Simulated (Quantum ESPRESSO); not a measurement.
# puckered GeSe, 1 layer: a series in strain along the second axis, part 3 of 6

Aim: how the results for puckered GeSe, 1 layer change with strain along the second axis.

Quantum ESPRESSO 7.5; plane-wave DFT, PBE, GBRV ultrasoft pseudopotentials.

So far. Step 2 (Variable-cell relaxation of the reference):  The last row is no step: it is a fresh SCF in the final cell with a new plane-wave basis, -0 meV from the row before.

**5. Potential by pp.x, -4 %**

plot_num = 11 writes the bare and Hartree potential, from which vacuum levels or, in a crystal, the mean potential are read.

Contents of m0.pot.in:

```
&inputpp
  prefix = 'm0.scf'
  outdir = './out'
  filplot = 'm0.pot.dat'
  plot_num = 11
/
```

Launch:

```console
$ OMP_NUM_THREADS=1 mpirun -n 4 pp.x -in m0.pot.in > m0.pot.out
```

Log:

```text
[banner, memory and clock lines left out]
Program POST-PROC v.7.5 starts

          URL

     ./out/m0.scf.save/

     IMPORTANT: XC functional enforced from input :
     Exchange-correlation= PBE
                           (   1   4   3   4   0   0   0)
     Any further DFT definition will be discarded
     Please, verify this is what you really want

     negative rho (up, down):  3.576E-04 0.000E+00

     Calling punch_plot, plot_num =  11
     Writing data to file  m0.pot.dat
     Message from routine chdens:
     namelist plot not found or invalid, exiting
```

It took 1.4 s on 4 MPI ranks of Arm Neoverse N1, shared host; peak memory 0.11 GiB.

This step gave:

```
slope of the potential above                                          : 5.26e-5 eV/Å
upper vacuum line continued to the top atoms, over the valence top    : 4.212 eV
slope of the potential below                                          : -5.91e-5 eV/Å
lower vacuum line continued to the bottom atoms, over the valence top : 4.212 eV
vacuum level at the upper face over the valence top of the mesh       : 4.213 eV
vacuum level at the lower face over the valence top of the mesh       : 4.213 eV
```

Electrostatic potential energy of an electron; zero at the highest filled level of the SCF mesh. Potential energy, planar mean against z:

```csv
z (Å),"potential energy, planar mean (eV)"
0,4.21
1,4.21
2,4.21
3,4.21
4,4.21
5,4.18
6,3.57
7,-7.33
8,-8.76
9,0.705
10,-15.0
11,0.480
12,4.02
13,4.20
14,4.21
15,4.21
16,4.21
17,4.21
```

**6. Bands along a path, -4 %**

Bands along a path place the edges.

Contents of m0.bands.in:

```
&control
  prefix = 'm0.bands'
  outdir = './out'
  pseudo_dir = './pseudo'
  calculation = 'bands'
/
&system
  ibrav = 0
  nat = 4
  ntyp = 2
  ecutwfc = 40
  ecutrho = 200
  occupations = 'smearing'
  smearing = 'fd'
  degauss = 0.002
  nbnd = 26
/
&electrons
  conv_thr = 1e-07
  mixing_beta = 0.4
  electron_maxstep = 120
  mixing_mode = 'plain'
/
ATOMIC_SPECIES
  Ge  72.6300  ge_pbe_v1.4.uspp.F.UPF
  Se  78.9710  se_pbe_v1.uspp.F.UPF
CELL_PARAMETERS angstrom
  4.28678901100000 0.00000000000000 0.00000000000000
  0.00000000000000 3.81248989920000 0.00000000000000
  0.00000000000000 0.00000000000000 17.59600000000000
ATOMIC_POSITIONS crystal
  Ge  0.040831940000 0.000000000000 0.430798521400
  Se  0.459168060000 0.500000000000 0.425482102400
  Se  0.959168060000 0.000000000000 0.574517897600
  Ge  0.540831940000 0.500000000000 0.569201478600
K_POINTS crystal_b
5
  0.0000000000 0.0000000000 0.0000000000 12
  0.5000000000 0.0000000000 0.0000000000 12
  0.5000000000 0.5000000000 0.0000000000 12
  0.0000000000 0.5000000000 0.0000000000 12
  0.0000000000 0.0000000000 0.0000000000 1
```

Launch:

```console
$ cp -r out/m0.scf.save out/m0.bands.save
$ cp out/m0.scf.xml out/m0.bands.xml
$ OMP_NUM_THREADS=1 mpirun -n 4 pw.x -nk 4 -in m0.bands.in > m0.bands.out
```

Log:

```text
[banner, memory and clock lines left out]
Program PWSCF v.7.5 starts

          URL

     Atomic positions and unit cell read from directory:
     ./out/m0.bands.save/

     Message from routine setup:
     using ibrav=0 with symmetry is DISCOURAGED, use correct ibrav instead

     G-vector sticks info

     bravais-lattice index     =            0
     lattice parameter (alat)  =       8.1009  a.u.
     unit-cell volume          =    1940.6685 (a.u.)^3
     number of atoms/cell      =            4
     number of atomic types    =            2
     number of electrons       =        40.00
     number of Kohn-Sham states=           26
     kinetic-energy cutoff     =      40.0000  Ry
     charge density cutoff     =     200.0000  Ry
     Exchange-correlation= SLA  PW   PBE  PBE
                           (   1   4   3   4   0   0   0)

     celldm(1)=   8.100857  celldm(2)=   0.000000  celldm(3)=   0.000000
     celldm(4)=   0.000000  celldm(5)=   0.000000  celldm(6)=   0.000000

     crystal axes: (cart. coord. in units of alat)
               a(1) = (   1.000000   0.000000   0.000000 )
               a(2) = (   0.000000   0.889358   0.000000 )
               a(3) = (   0.000000   0.000000   4.104704 )

     reciprocal axes: (cart. coord. in units 2 pi/alat)
               b(1) = (  1.000000  0.000000  0.000000 )
               b(2) = (  0.000000  1.124407  0.000000 )
               b(3) = (  0.000000  0.000000  0.243623 )

     PseudoPot. # 1 for Ge read from file:
     ./pseudo/ge_pbe_v1.4.uspp.F.UPF
     Pseudo is Ultrasoft + core correction, Zval = 14.0
     Generated by new atomic code, or converted to UPF format
     Using radial grid of  873 points,  6 beta functions with:
                l(1) =   0
                l(2) =   0
                l(3) =   1
                l(4) =   1
                l(5) =   2
                l(6) =   2
     Q(r) pseudized with  8 coefficients,  rinner =    1.400   1.400   1.400
                                                       1.400   1.400

     PseudoPot. # 2 for Se read from file:
     ./pseudo/se_pbe_v1.uspp.F.UPF
     Pseudo is Ultrasoft + core correction, Zval =  6.0
     Generated by new atomic code, or converted to UPF format
     Using radial grid of  877 points,  6 beta functions with:
                l(1) =   0
                l(2) =   0
                l(3) =   1
                l(4) =   1
                l(5) =   2
                l(6) =   2
     Q(r) pseudized with  8 coefficients,  rinner =    1.300   1.300   1.300
                                                       1.300   1.300

     atomic species   valence    mass     pseudopotential
     Ge               14.00    72.63000     Ge( 1.00)
     Se                6.00    78.97100     Se( 1.00)

      4 Sym. Ops. (no inversion) found ( 2 have fractional translation)

   Cartesian axes

     site n.     atom                  positions (alat units)
         1        Ge     tau(   1) = (   0.0408319   0.0000000   1.7683004  )
         2        Se     tau(   2) = (   0.4591681   0.4446790   1.7464781  )
         3        Se     tau(   3) = (   0.9591681   0.0000000   2.3582259  )
         4        Ge     tau(   4) = (   0.5408319   0.4446790   2.3364036  )

     number of k points=    49  Fermi-Dirac smearing, width (Ry)=  0.0020
                       cart. coord. in units 2pi/alat
        k(    1) = (   0.0000000   0.0000000   0.0000000), wk =   0.0408163
        k(    2) = (   0.0416667   0.0000000   0.0000000), wk =   0.0408163
        k(    3) = (   0.0833333   0.0000000   0.0000000), wk =   0.0408163
        k(    4) = (   0.1250000   0.0000000   0.0000000), wk =   0.0408163
        k(    5) = (   0.1666667   0.0000000   0.0000000), wk =   0.0408163
        k(    6) = (   0.2083333   0.0000000   0.0000000), wk =   0.0408163
        k(    7) = (   0.2500000   0.0000000   0.0000000), wk =   0.0408163
        k(    8) = (   0.2916667   0.0000000   0.0000000), wk =   0.0408163
        k(    9) = (   0.3333333   0.0000000   0.0000000), wk =   0.0408163
        k(   10) = (   0.3750000   0.0000000   0.0000000), wk =   0.0408163
        k(   11) = (   0.4166667   0.0000000   0.0000000), wk =   0.0408163
        k(   12) = (   0.4583333   0.0000000   0.0000000), wk =   0.0408163
        k(   13) = (   0.5000000   0.0000000   0.0000000), wk =   0.0408163
        k(   14) = (   0.5000000   0.0468503   0.0000000), wk =   0.0408163
        k(   15) = (   0.5000000   0.0937006   0.0000000), wk =   0.0408163
        k(   16) = (   0.5000000   0.1405508   0.0000000), wk =   0.0408163
        k(   17) = (   0.5000000   0.1874011   0.0000000), wk =   0.0408163
        k(   18) = (   0.5000000   0.2342514   0.0000000), wk =   0.0408163
        k(   19) = (   0.5000000   0.2811017   0.0000000), wk =   0.0408163
        k(   20) = (   0.5000000   0.3279519   0.0000000), wk =   0.0408163
        k(   21) = (   0.5000000   0.3748022   0.0000000), wk =   0.0408163
        k(   22) = (   0.5000000   0.4216525   0.0000000), wk =   0.0408163
        k(   23) = (   0.5000000   0.4685028   0.0000000), wk =   0.0408163
        k(   24) = (   0.5000000   0.5153530   0.0000000), wk =   0.0408163
        k(   25) = (   0.5000000   0.5622033   0.0000000), wk =   0.0408163
        k(   26) = (   0.4583333   0.5622033   0.0000000), wk =   0.0408163
        k(   27) = (   0.4166667   0.5622033   0.0000000), wk =   0.0408163
        k(   28) = (   0.3750000   0.5622033   0.0000000), wk =   0.0408163
        k(   29) = (   0.3333333   0.5622033   0.0000000), wk =   0.0408163
        k(   30) = (   0.2916667   0.5622033   0.0000000), wk =   0.0408163
        k(   31) = (   0.2500000   0.5622033   0.0000000), wk =   0.0408163
        k(   32) = (   0.2083333   0.5622033   0.0000000), wk =   0.0408163
        k(   33) = (   0.1666667   0.5622033   0.0000000), wk =   0.0408163
        k(   34) = (   0.1250000   0.5622033   0.0000000), wk =   0.0408163
        k(   35) = (   0.0833333   0.5622033   0.0000000), wk =   0.0408163
        k(   36) = (   0.0416667   0.5622033   0.0000000), wk =   0.0408163
        k(   37) = (   0.0000000   0.5622033   0.0000000), wk =   0.0408163
        k(   38) = (   0.0000000   0.5153530   0.0000000), wk =   0.0408163
        k(   39) = (   0.0000000   0.4685028   0.0000000), wk =   0.0408163
        k(   40) = (   0.0000000   0.4216525   0.0000000), wk =   0.0408163
        k(   41) = (   0.0000000   0.3748022   0.0000000), wk =   0.0408163
        k(   42) = (   0.0000000   0.3279519   0.0000000), wk =   0.0408163
        k(   43) = (   0.0000000   0.2811017   0.0000000), wk =   0.0408163
        k(   44) = (   0.0000000   0.2342514   0.0000000), wk =   0.0408163
[...]
4.7469   4.7469

          k = 0.5000 0.5154 0.0000 (  8288 PWs)   bands (ev):

   -25.2475 -25.2475 -25.2370 -25.2370 -25.2199 -25.2199 -25.2169 -25.2169
   -25.2040 -25.2040 -13.4074 -13.4074  -8.3611  -8.3611  -5.7724  -5.7724
    -4.5392  -4.5392  -2.5758  -2.5758   2.4124   2.4124   4.3166   4.3166
     4.8727   4.8727

          k = 0.5000 0.5622 0.0000 (  8280 PWs)   bands (ev):

   -25.2476 -25.2476 -25.2369 -25.2369 -25.2199 -25.2199 -25.2170 -25.2170
   -25.2039 -25.2039 -13.3950 -13.3950  -8.3536  -8.3536  -5.7802  -5.7802
    -4.6020  -4.6020  -2.5718  -2.5718   2.4142   2.4142   4.3143   4.3143
     4.9164   4.9164

          k = 0.4583 0.5622 0.0000 (  8284 PWs)   bands (ev):

   -25.2475 -25.2475 -25.2369 -25.2369 -25.2199 -25.2199 -25.2170 -25.2170
   -25.2039 -25.2039 -13.3999 -13.3999  -8.3683  -8.3683  -5.7526  -5.7526
    -4.5693  -4.5693  -2.5721  -2.5721   2.4096   2.4096   4.3130   4.3130
     4.8223   4.8223

          k = 0.4167 0.5622 0.0000 (  8300 PWs)   bands (ev):

   -25.2474 -25.2474 -25.2369 -25.2369 -25.2201 -25.2201 -25.2169 -25.2169
   -25.2040 -25.2040 -13.4140 -13.4140  -8.4103  -8.4103  -5.6704  -5.6704
    -4.4746  -4.4746  -2.5713  -2.5713   2.3943   2.3943   4.2624   4.2624
     4.6110   4.6110

          k = 0.3750 0.5622 0.0000 (  8292 PWs)   bands (ev):

   -25.2472 -25.2472 -25.2369 -25.2369 -25.2203 -25.2203 -25.2169 -25.2169
   -25.2040 -25.2040 -13.4363 -13.4363  -8.4739  -8.4739  -5.5356  -5.5356
    -4.3275  -4.3275  -2.5645  -2.5645   2.3648   2.3648   3.9675   3.9675
     4.5272   4.5272

          k = 0.3333 0.5622 0.0000 (  8270 PWs)   bands (ev):

   -25.2469 -25.2469 -25.2368 -25.2368 -25.2206 -25.2206 -25.2168 -25.2168
   -25.2040 -25.2040 -13.4648 -13.4648  -8.5515  -8.5515  -5.3517  -5.3517
    -4.1434  -4.1434  -2.5429  -2.5429   2.3138   2.3138   3.4952   3.4952
     4.5218   4.5218

          k = 0.2917 0.5622 0.0000 (  8280 PWs)   bands (ev):

   -25.2466 -25.2466 -25.2367 -25.2367 -25.2209 -25.2209 -25.2168 -25.2168
   -25.2041 -25.2041 -13.4974 -13.4974  -8.6356  -8.6356  -5.1232  -5.1232
    -3.9432  -3.9432  -2.4926  -2.4926   2.2215   2.2215   2.9931   2.9931
     4.3497   4.3497

          k = 0.2500 0.5622 0.0000 (  8284 PWs)   bands (ev):

   -25.2463 -25.2463 -25.2367 -25.2367 -25.2213 -25.2213 -25.2167 -25.2167
   -25.2041 -25.2041 -13.5316 -13.5316  -8.7195  -8.7195  -4.8565  -4.8565
    -3.7525  -3.7525  -2.3957  -2.3957   2.0114   2.0114   2.5864   2.5864
     3.9213   3.9213

          k = 0.2083 0.5622 0.0000 (  8304 PWs)   bands (ev):

   -25.2460 -25.2460 -25.2366 -25.2366 -25.2216 -25.2216 -25.2166 -25.2166
   -25.2041 -25.2041 -13.5652 -13.5652  -8.7978  -8.7978  -4.5608  -4.5608
    -3.5938  -3.5938  -2.2385  -2.2385   1.6089   1.6089   2.3831   2.3831
     3.3920   3.3920

          k = 0.1667 0.5622 0.0000 (  8304 PWs)   bands (ev):

   -25.2457 -25.2457 -25.2365 -25.2365 -25.2219 -25.2219 -25.2166 -25.2166
   -25.2042 -25.2042 -13.5958 -13.5958  -8.8666  -8.8666  -4.2516  -4.2516
    -3.4720  -3.4720  -2.0284  -2.0284   1.1489   1.1489   2.2789   2.2789
     2.8440   2.8440

          k = 0.1250 0.5622 0.0000 (  8308 PWs)   bands (ev):

   -25.2454 -25.2454 -25.2365 -25.2365 -25.2222 -25.2222 -25.2165 -25.2165
   -25.2042 -25.2042 -13.6216 -13.6216  -8.9228  -8.9228  -3.9593  -3.9593
    -3.3646  -3.3646  -1.8058  -1.8058   0.7519   0.7519   2.1411   2.1411
     2.3703   2.3703

          k = 0.0833 0.5622 0.0000 (  8324 PWs)   bands (ev):

   -25.2453 -25.2453 -25.2364 -25.2364 -25.2225 -25.2225 -25.2165 -25.2165
   -25.2042 -25.2042 -13.6412 -13.6412  -8.9644  -8.9644  -3.7408  -3.7408
    -3.2280  -3.2280  -1.6408  -1.6408   0.5095   0.5095   1.7148   1.7148
     2.2339   2.2339

          k = 0.0417 0.5622 0.0000 (  8328 PWs)   bands (ev):

   -25.2451 -25.2451 -25.2364 -25.2364 -25.2226 -25.2226 -25.2165 -25.2165
   -25.2042 -25.2042 -13.6534 -13.6534  -8.9898  -8.9898  -3.6333  -3.6333
    -3.0651  -3.0651  -1.5873  -1.5873   0.4910   0.4910   1.2692   1.2692
     2.1998   2.1998

          k = 0.0000 0.5622 0.0000 (  8330 PWs)   bands (ev):

   -25.2451 -25.2451 -25.2364 -25.2364 -25.2227 -25.2227 -25.2164 -25.2164
   -25.2042 -25.2042 -13.6575 -13.6575  -8.9984  -8.9984  -3.6049  -3.6049
    -2.9858  -2.9858  -1.5923  -1.5923   0.5824   0.5824   1.0263   1.0263
     2.1900   2.1900

          k = 0.0000 0.5154 0.0000 (  8318 PWs)   bands (ev):

   -25.2451 -25.2450 -25.2369 -25.2360 -25.2231 -25.2222 -25.2166 -25.2162
   -25.2047 -25.2039 -13.7953 -13.5435  -9.0988  -8.8383  -3.7619  -3.5119
    -3.1093  -2.8610  -1.7658  -1.4146   0.3773   0.8423   0.9170   1.2530
     1.9387   2.4706

          k = 0.0000 0.4685 0.0000 (  8308 PWs)   bands (ev):

   -25.2450 -25.2447 -25.2375 -25.2358 -25.2236 -25.2218 -25.2167 -25.2159
   -25.2053 -25.2036 -13.9484 -13.4602  -9.1339  -8.6281  -3.9408  -3.5430
    -3.1841  -2.7703  -1.8821  -1.2989   0.2870   0.9364   1.1060   1.5736
     1.7466   2.7678

          k = 0.0000 0.4217 0.0000 (  8310 PWs)   bands (ev):

   -25.2448 -25.2443 -25.2382 -25.2359 -25.2241 -25.2214 -25.2167 -25.2155
   -25.2059 -25.2035 -14.1081 -13.4109  -9.1030  -8.3792  -4.1204  -3.6703
    -3.2440  -2.7271  -1.9116  -1.2985   0.3640   1.0828   1.2440   1.7400
     1.9597   3.0715

          k = 0.0000 0.3748 0.0000 (  8306 PWs)   bands (ev):

   -25.2448 -25.2438 -25.2389 -25.2361 -25.2247 -25.2211 -25.2166 -25.2150
   -25.2066 -25.2034 -14.2668 -13.3940  -9.0123  -8.1042  -4.2881  -3.8205
    -3.3393  -2.7281  -1.8654  -1.4017   0.5977   1.1702   1.3400   2.0038
     2.3849   3.3708

          k = 0.0000 0.3280 0.0000 (  8294 PWs)   bands (ev):

   -25.2450 -25.2433 -25.2393 -25.2366 -25.2252 -25.2208 -25.2164 -25.2144
   -25.2073 -25.2034 -14.4182 -13.4040  -8.8740  -7.8167  -4.4355  -3.9628
    -3.4567  -2.7593  -1.7810  -1.5570   0.9372   1.0567   1.6807   2.3527
     2.8299   3.6489

          k = 0.0000 0.2811 0.0000 (  8259 PWs)   bands (ev):

   -25.2454 -25.2426 -25.2394 -25.2371 -25.2257 -25.2205 -25.2162 -25.2139
   -25.2080 -25.2035 -14.5572 -13.4328  -8.7048  -7.5318  -4.5562  -4.0874
    -3.5693  -2.8035  -1.7261  -1.6919   0.9625   1.3407   2.0724   2.6976
     3.2711   3.7769

          k = 0.0000 0.2343 0.0000 (  8265 PWs)   bands (ev):

   -25.2461 -25.2420 -25.2392 -25.2377 -25.2261 -25.2203 -25.2160 -25.2133
   -25.2087 -25.2036 -14.6801 -13.4720  -8.5232  -7.2655  -4.6454  -4.1922
    -3.6570  -2.8453  -1.8894  -1.6171   0.8958   1.7790   2.4793   2.9563
     3.6223   3.6746

          k = 0.0000 0.1874 0.0000 (  8299 PWs)   bands (ev):

   -25.2468 -25.2414 -25.2389 -25.2384 -25.2265 -25.2201 -25.2158 -25.2128
   -25.2092 -25.2037 -14.7841 -13.5139  -8.3478  -7.0338  -4.7015  -4.2785
    -3.7090  -2.8732  -2.0377  -1.5641   0.8541   2.2240   2.8575   2.9966
     3.4722   4.0117

          k = 0.0000 0.1406 0.0000 (  8285 PWs)   bands (ev):

   -25.2475 -25.2409 -25.2390 -25.2386 -25.2269 -25.2199 -25.2155 -25.2123
   -25.2097 -25.2038 -14.8668 -13.5524  -8.1949  -6.8495  -4.7275  -4.3475
    -3.7248  -2.8812  -2.1661  -1.5319   0.8311   2.6347   2.7994   3.1588
     3.3562   4.0983

          k = 0.0000 0.0937 0.0000 (  8275 PWs)   bands (ev):

   -25.2481 -25.2405 -25.2394 -25.2383 -25.2271 -25.2198 -25.2154 -25.2120
   -25.2101 -25.2039 -14.9270 -13.5829  -8.0775  -6.7194  -4.7319  -4.3987
    -3.7148  -2.8704  -2.2701  -1.5160   0.8200   2.5340   2.9350   3.2586
     3.3998   4.0200

          k = 0.0000 0.0469 0.0000 (  8273 PWs)   bands (ev):

   -25.2485 -25.2403 -25.2397 -25.2381 -25.2273 -25.2198 -25.2152 -25.2118
   -25.2103 -25.2039 -14.9634 -13.6025  -8.0040  -6.6436  -4.7272  -4.4304
    -3.6970  -2.8512  -2.3419  -1.5099   0.8155   2.3348   3.0601   3.2150
     3.5853   3.9707

          k = 0.0000 0.0000 0.0000 (  8269 PWs)   bands (ev):

   -25.2486 -25.2402 -25.2398 -25.2381 -25.2273 -25.2198 -25.2152 -25.2117
   -25.2104 -25.2040 -14.9756 -13.6092  -7.9790  -6.6189  -4.7242  -4.4412
    -3.6887  -2.8413  -2.3685  -1.5085   0.8143   2.2626   3.0819   3.2007
     3.6687   3.9541

     XML data file, pseudopotentials, collected wavefunctions

                                        0.00s GPU  (     657 calls)
```

Run time: 99 s. Hardware: 4 MPI ranks; peak memory 0.41 GiB.

This step gave:

| Item | Value |
| --- | --- |
| valence top, on the run's zero | -0.3631 eV |
| conduction bottom, on the run's zero | 0.2870 eV |
| gap by band count | 0.6501 eV |

Band numbers count within the set of bands kept for display. The electronic bands at the labelled points (eV, zero at the highest filled level of the SCF mesh; v1 is the highest filled band, c1 the lowest empty one):

```csv
point,v4,v3,v2,v1,c1,c2,c3,c4
Γ,-3.26,-2.41,-1.94,-1.08,1.24,2.69,3.51,3.63
halfway,-2.87,-1.79,-1.45,-0.92,1.37,2.17,2.77,3.00
X,-2.03,-2.03,-0.39,-0.39,1.57,1.57,2.25,2.25
halfway,-3.11,-3.11,-1.74,-1.74,2.58,2.58,3.64,3.64
S,-4.17,-4.17,-2.14,-2.14,2.84,2.84,4.74,4.74
halfway,-3.32,-3.32,-1.97,-1.97,2.44,2.44,3.02,3.02
Y,-2.56,-2.56,-1.16,-1.16,1.01,1.01,1.46,1.46
halfway,-3.14,-2.37,-1.30,-1.26,1.39,1.77,2.50,3.13
Γ,-3.26,-2.41,-1.94,-1.08,1.24,2.69,3.51,3.63
```

Along this path the valence top lies near X and the conduction bottom near Y.

(Continued in part 4 of 6.)

[Logs are printed without paths, hosts, clocks, repeated set-up lines and the standing remarks that a program may print on its own settings, such as how far it seeks lower states.]

[Hosts, paths, dates, database ids (printed as entryN), source tags and the programs' standing remarks are cut or masked in the printed files.]

[Maps of the electrostatic potential energy from the unnamed code leave out the sawtooth potential of an applied field or a dipole correction, so their vacuum need not be flat; planar profiles and work functions include it.]
